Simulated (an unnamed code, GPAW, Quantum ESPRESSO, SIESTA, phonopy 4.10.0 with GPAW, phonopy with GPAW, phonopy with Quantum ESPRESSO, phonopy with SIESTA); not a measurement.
# RbSnH3 (Pm-3m): frozen phonons in the unit cell, part 3 of 3

Is this structure of RbSnH3 (Pm-3m) stable at the zone centre, and do the programs agree?

Quantum ESPRESSO 7.5; DFT PBEsol, plane waves, GBRV ultrasoft pseudopotentials (first level; the others are named where they enter).

So far, highest optical zone-centre mode (no LO-TO term) (cm⁻¹): step 5 (from forces to phonons, Quantum ESPRESSO PBEsol (own cell)) 587; step 7 (force constants by phonopy, GPAW LDA) 584; step 11 (from forces to phonons, SIESTA PBEsol DZP (own cell)) 614.

The structure was built from a prototype and need not be the compound's stable phase.

## 13. Displaced cells: a cutoff far too low

One setting is spoiled on purpose, to see what the program and the frequencies make of it.

This step: DFT LDA, scalar-relativistic, plane waves, GPAW PAW setups (GPAW 26.7.0).

File forces.py:

```python
import os
import numpy as np
from ase.io import read, write
from gpaw import GPAW, PW, FermiDirac
from glob import glob
from ase.parallel import parprint, world

def calculator(label):
    return GPAW(mode=PW(120), xc='LDA', kpts={'size': (8, 8, 8), 'gamma': True}, occupations=FermiDirac(0.1),
                convergence={'forces': 1e-4, 'density': 1e-7}, maxiter=200, txt=label + '.txt')

forces = []
for name in sorted(glob('POSCAR-*')):
    atoms = read(name, format='vasp')
    atoms.calc = calculator(name.replace('POSCAR', 'disp'))
    forces.append(atoms.get_forces())
    parprint(name, 'energy', round(atoms.get_potential_energy(), 6), 'eV  largest force', round(float(abs(forces[-1]).max()), 5), 'eV/A', flush=True)
if world.rank == 0:
    np.save('forces.npy', np.array(forces))
```

File POSCAR:

```
Rb Sn H 
 1.0000000000000000
     4.3178167999999975    0.0000000000000000    0.0000000000000000
     0.0000000000000000    4.3178167999999975    0.0000000000000000
     0.0000000000000000    0.0000000000000000    4.3178167999999975
 Rb  Sn  H  
   1   1   3
Direct
  0.0000000000000000  0.0000000000000000  0.0000000000000000
  0.5000000000000000  0.5000000000000000  0.5000000000000000
  0.5000000000000000  0.5000000000000000  0.0000000000000000
  0.5000000000000000  0.0000000000000000  0.5000000000000000
  0.0000000000000000  0.5000000000000000  0.5000000000000000
```

File displace.py:

```python
import phonopy
from phonopy.interface.calculator import read_crystal_structure, write_supercells_with_displacements

cell, info = read_crystal_structure('POSCAR', interface_mode='vasp')
ph = phonopy.Phonopy(cell, supercell_matrix=[1, 1, 1], primitive_matrix='P')
ph.generate_displacements(distance=0.01)
write_supercells_with_displacements('vasp', ph.supercell, ph.supercells_with_displacements)
ph.save('phonopy_disp.yaml')
print(len(ph.supercells_with_displacements), 'displaced supercells of', len(ph.supercell), 'atoms')
```

Started as:

```console
$ python displace.py
$ mpirun -n 2 gpaw python forces.py
```

The program printed:

```text
POSCAR-001 energy 20.083662 eV  largest force 0.01083 eV/A
POSCAR-002 energy 20.083311 eV  largest force 0.07527 eV/A
POSCAR-003 energy 20.083406 eV  largest force 0.06293 eV/A
```

Hardware: 2 MPI ranks of Arm Neoverse N1, shared host.

The program raised no error, yet the settings are not those of a careful run.

The fault: a cutoff far too low.

The basis can't describe the potentials; the cutoff belongs at or above the value recommended for the files.

## 14. Force constants by phonopy: a cutoff far too low

File phonons.py:

```python
import numpy as np
import phonopy

ph = phonopy.load('phonopy_disp.yaml', produce_fc=False, is_nac=False)
f = np.load('forces.npy')
ph.forces = f - f.mean(axis=1, keepdims=True)
ph.produce_force_constants()
ph.symmetrize_force_constants()
ph.run_qpoints([[0, 0, 0]])
print('THz', np.round(ph.qpoints.frequencies[0], 3))
ph.set_irreps([0, 0, 0], degeneracy_tolerance=0.05)
ph.show_irreps()
```

Started as:

```console
$ python phonons.py
```

The program printed:

```text
THz [-46.514 -46.514 -46.514  -0.      0.      0.      1.447   1.447   1.447
  16.471  16.471  16.471  16.985  16.985  16.985]

-------------------------------
  Irreducible representations
-------------------------------
q-point: [0. 0. 0.]
Point group: m-3m
Point group at q-point: m-3m

Original rotation matrices:

     1         2         3         4         5         6
 --------  --------  --------  --------  --------  --------
  1  0  0  -1  0  0   0 -1  0   0  1  0  -1  0  0   1  0  0
  0  1  0   0 -1  0   1  0  0  -1  0  0   0 -1  0   0  1  0
  0  0  1   0  0 -1   0  0  1   0  0 -1   0  0  1   0  0 -1

     7         8         9        10        11        12
 --------  --------  --------  --------  --------  --------
[...]
13        14        15        16        17        18
 --------  --------  --------  --------  --------  --------
[...]
37        38        39        40        41        42
[...]
43        44        45        46        47        48
[...]
Transformation matrix:

 1.000  0.000  0.000
[...]
C2        sgd       C3        S6        C4        S4
[...]
C3        S6        C2        sgd       C3        S6
[...]
C4        S4        C3        S6        C4        S4
[...]
C3        S6        C2        sgd       C3        S6
 --------  --------  --------  --------  --------  --------
[...]
C2        sgd       C3        S6        C4        S4
 --------  --------  --------  --------  --------  --------
[...]
0  0 -1   0  0  1   0  0 -1   0  0  1   0  0 -1   0  0  1
  0 -1  0   0  1  0  -1  0  0   1  0  0   0  1  0   0 -1  0

Character table:

  1 ( -46.514): T1u
    ( 3,   0.0) ( 3, 180.0) ( 1,   0.0) ( 1, 180.0) ( 1, 180.0) ( 1,   0.0)
    ( 1,   0.0) ( 1, 180.0) ( 1, 180.0) ( 1,   0.0) ( 1, 180.0) ( 1,   0.0)
    ( 1, 180.0) ( 1,   0.0) ( 1, 180.0) ( 1,   0.0) ( 0,   0.0) ( 0,   0.0)
[...]
4 (  -0.000): T1u
[...]
7 (   1.447): T1u
[...]
10 (  16.471): T1u
[...]
13 (  16.985): T2u
[...]
( 0,   0.0) ( 0,   0.0) ( 1,   0.0) ( 1, 180.0) ( 0,   0.0) ( 0,   0.0)
    ( 1,   0.0) ( 1, 180.0) ( 0,   0.0) ( 0,   0.0) ( 1, 180.0) ( 1,   0.0)
```

The run ended normally, but on settings that are not sound.

The fault: a cutoff far too low; the solved modes run from -1552 to 567 cm⁻¹, where the sound run of this level has -1169 to 584 cm⁻¹.

The basis can't describe the potentials; the cutoff belongs at or above the value recommended for the files.

## 15. The ladder

Results are set side by side.

Optical modes at the zone centre, no LO-TO term. Levels:

```tsv
level	volume (Å³/atom)	highest (cm⁻¹)	median (cm⁻¹)	lowest optical (cm⁻¹)	imaginary modes
Quantum ESPRESSO PBEsol GBRV ultrasoft 40 (own cell)	16.1	587.3	328	-1141	3
GPAW LDA 650	16.1	584.4	325.3	-1169	3
SIESTA PBEsol DZP (own cell)	15.36	614.4	345.9	-1143	3
```

The highest mode spans 584.4 to 614.4 cm⁻¹ over the rows.

## 16. Summary of results

| Quantity | Value |
| --- | --- |
| space group after relaxation | Pm-3m |
| highest and lowest optical mode, Quantum ESPRESSO PBEsol GBRV ultrasoft 40 (own cell) | 587 and -1141 cm⁻¹ |
| highest and lowest optical mode, GPAW LDA 650 | 584 and -1169 cm⁻¹ |
| highest and lowest optical mode, SIESTA PBEsol DZP (own cell) | 614 and -1143 cm⁻¹ |
| highest optical zone-centre mode (no LO-TO term) (first level) | 587.3 cm⁻¹ |

With Quantum ESPRESSO PBEsol the optical modes of RbSnH3 at the zone centre run from 1141i to 587 cm⁻¹, so the structure is a saddle point at this level. In the first level's cell, GPAW LDA 650 misses Quantum ESPRESSO PBEsol GBRV ultrasoft 40 by 1.3 % of its largest frequency in size (root mean square). Each in its own relaxed cell, SIESTA PBEsol DZP misses Quantum ESPRESSO PBEsol GBRV ultrasoft 40 by 1.8 % of its largest frequency in size (root mean square). GPAW LDA 650 and SIESTA PBEsol DZP (own cell) stand 2.3 % apart by the same measure. The cell of SIESTA PBEsol DZP differs by 4.6 % in volume, so its closeness in frequency holds a cancellation. Imaginary modes count as negative numbers here; near zero a small change of the force constants moves a frequency far, so these shares overstate differences in soft modes and another measure could rank the levels otherwise. Every level has imaginary modes at the zone centre, so this structure is a saddle point. These are harmonic frequencies at zero temperature: anharmonic shifts and linewidths and thermal expansion are left out. In a metal the frequencies hang on the k mesh and the smearing, most of all near Kohn anomalies. The unnamed code's run uses PAW files made for PBE under another functional. The structure is a hypothetical one, built on a prototype. The electrons are smeared by 0.1 eV in the forces, which acts like an electron temperature; in a metal or semimetal, modes can move by several per cent with it and with the k mesh.

[Host names and launcher messages were left out of these logs when they were recorded.]

[Logs are printed without paths, hosts, clocks, repeated set-up lines and the standing remarks that a program may print on its own settings, such as how far it seeks lower states.]

[Hosts, paths, dates, database ids (printed as entryN), source tags and the programs' standing remarks are cut or masked in the printed files.]
